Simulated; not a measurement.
The compound is IrO2 (1T sheet).

The cell holds 3 atoms: 1 Ir and 2 O. Its edges and angles: a = 3.148 Å, b = 3.148 Å, c = 28.793 Å, α = 90.0°, β = 90.0°, γ = 120.0°. Vacuum lies along c.

```xyz
3
Lattice="0.0000 2.2259 2.2259 2.2259 -2.2259 0.0000 16.6236 16.6236 -16.6236" Properties=species:S:1:pos:R:3
Ir    5.3395    5.3395   -5.3395
O     7.3377    5.1118   -5.1118
O     5.5672    5.5672   -3.3412
```

The structure was relaxed with PBE. The structure was generated from a model, not taken from a measurement. The runs that relaxed it are not among those shown. The program's search for lower electronic states was switched off, so nothing shows that the state found is the lowest. Spin-orbit coupling is left out unless a run names it. PAW set soft_2, made with PBE.

A constrained-RPA run (non-magnetic PBE; Ir d, bands v3 to c2, 6×6×1 mesh, medium accuracy) builds 5 functions on bands 6.3 eV wide, with 5.0 electrons in the window. The bare on-site interaction is 11.7 eV and the bare J 0.40 eV.

Q: Estimate U, U′ and J.

On the Ir d shell, U = 4.39 eV (37 % of the bare value), U′ = 3.78 eV, J = 0.28 eV.

The parent state is non-magnetic and the interaction static (zero frequency); U depends on the window and the orbitals, so it belongs to this model alone. Spin-orbit coupling, which is strong for atoms this heavy, is left out.

Run time: 100 s on 4 threads of Arm Neoverse V1, shared host (SCF and constrained RPA, PBE, IrO2, 3 atoms, k-mesh 12×12×1, cutoff 420 eV, screening k-mesh 6×6×1).

[Paths, hosts, dates, memory and timing lines, banners, echoed tables and standing remarks are left out of the program output.]

[Logs are printed without paths, hosts, clocks, repeated set-up lines and the standing remarks that a program may print on its own settings, such as how far it seeks lower states.]

[Runs of the session that timed out or met a known fault of the program may be left out.]

[Hosts, paths, dates, database ids (printed as entryN), source tags and the programs' standing remarks are cut or masked in the printed files.]
